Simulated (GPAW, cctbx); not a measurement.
# Cu: what bonding does to one electron reflection, worked out

Cu, Fm-3m (no. 225), a = 3.6100 Å, b = 3.6100 Å, c = 3.6100 Å, α = 90.00°, β = 90.00°, γ = 90.00°.

| atom | mult. | x | y | z |
| --- | --- | --- | --- | --- |
| Cu1 | 4 | 0 | 0 | 0 |

The cell is fixed at the measured lattice constants.

A DFT run (GPAW, PBE, 700 eV, 19×19×19 k-points, Fermi–Dirac width 0.05 eV) gives the static X-ray structure factor of 111 as 86.899 e for the conventional cell; superposed free atoms give 87.612 e. **Problem.** Find the Fourier component V of the crystal potential and the two-beam extinction distance at 120 kV in both cases, then the holographic phase shift per nanometre.

### 1. Geometry

The cell volume is Ω = 47.05 Å³ and d(111) = 2.0842 Å, so g = 1/d = 0.4798 Å⁻¹.

### 2. The nuclei

Electrons feel nuclei as well as electrons, so the nuclear charges are summed with the same phases.

Phase sums Σ exp(2πi h·x), turned so that the total is real and positive: Cu +4.000. Then F_Z = 29 × (+4.000) = 116.00 e. The electron term has the same sign for this reflection.

### 3. Mott–Bethe

Poisson's equation, term by term, gives V = (e/4πε₀)(F_Z − F)/(πΩg²), with e/4πε₀ = 14.3996 V Å.

The prefactor is 14.3996 × 2.0842²/(π × 47.05) = 0.42321 V per electron. Free atoms: (116.00 − 87.612) × 0.42321 = 12.014 V. Crystal: (116.00 − 86.899) × 0.42321 = 12.316 V. F changes by -0.81 % and V by +2.5 %: the same 0.71 e is measured against F_Z − F = 28.4 e in place of F = 87.6 e.

### 4. Extinction distance

In the two-beam case ξ = 1/(λU) with U = 2γm₀eV/h², that is ξ = 150.41 V Å²/(γλV).

At 120 kV, λ = 0.03349 Å and γ = 1.2348. Free atoms: ξ = 303 Å. Crystal: ξ = 295 Å. The thickness fringes go as sin²(πt/ξ), so the two patterns slip by a quarter of a period when t|1/ξ₁ − 1/ξ₀| = 1/4, at t ≈ 301 nm. Thermal motion, absorption and many-beam coupling, left out here, change a real pattern.

### 5. Phase shift

A slab run (normal [001], unrelaxed) gives a mean inner potential of 21.15 V; free atoms give 22.68 V. The phase shift is φ = C_E V₀ t, with C_E = (2π/λE)(E + m₀c²)/(E + 2m₀c²).

C_E = 8.638 × 10⁻³ rad/(V nm). The shift is 0.1827 rad/nm in the crystal and 0.1960 rad/nm for free atoms. A sample 50 nm thick gives φ = 9.13 rad; read with the free-atom value it would seem 46.6 nm thick.

### 6. Answer

V(111) is 12.32 V against 12.01 V, and ξ is 295 against 303 Å. The phase shift is 0.183 rad/nm, and free atoms would misjudge a thickness by -7 %. Limits: static atoms, two beams.

Run times and hardware (Cu), on shared hosts:

| program | run | level | atoms | k-mesh | cutoff | hardware | wall time |
| --- | --- | --- | --- | --- | --- | --- | --- |
| GPAW | SCF and density | PBE | 1 | 19×19×19 | 700 eV | 4 MPI ranks of Arm Neoverse V2 | 6.5 s |
| cctbx | structure factors | – | – | – | – | 1 thread of Arm Neoverse V2 | 0.29 s |
| GPAW | slab of the crystal | PBE | – | 7×7×1 | 500 eV | 4 MPI ranks of Arm Neoverse V2 | 59 s |

Each time is that of one step. Some steps read the files of earlier runs, which need not all be listed here.
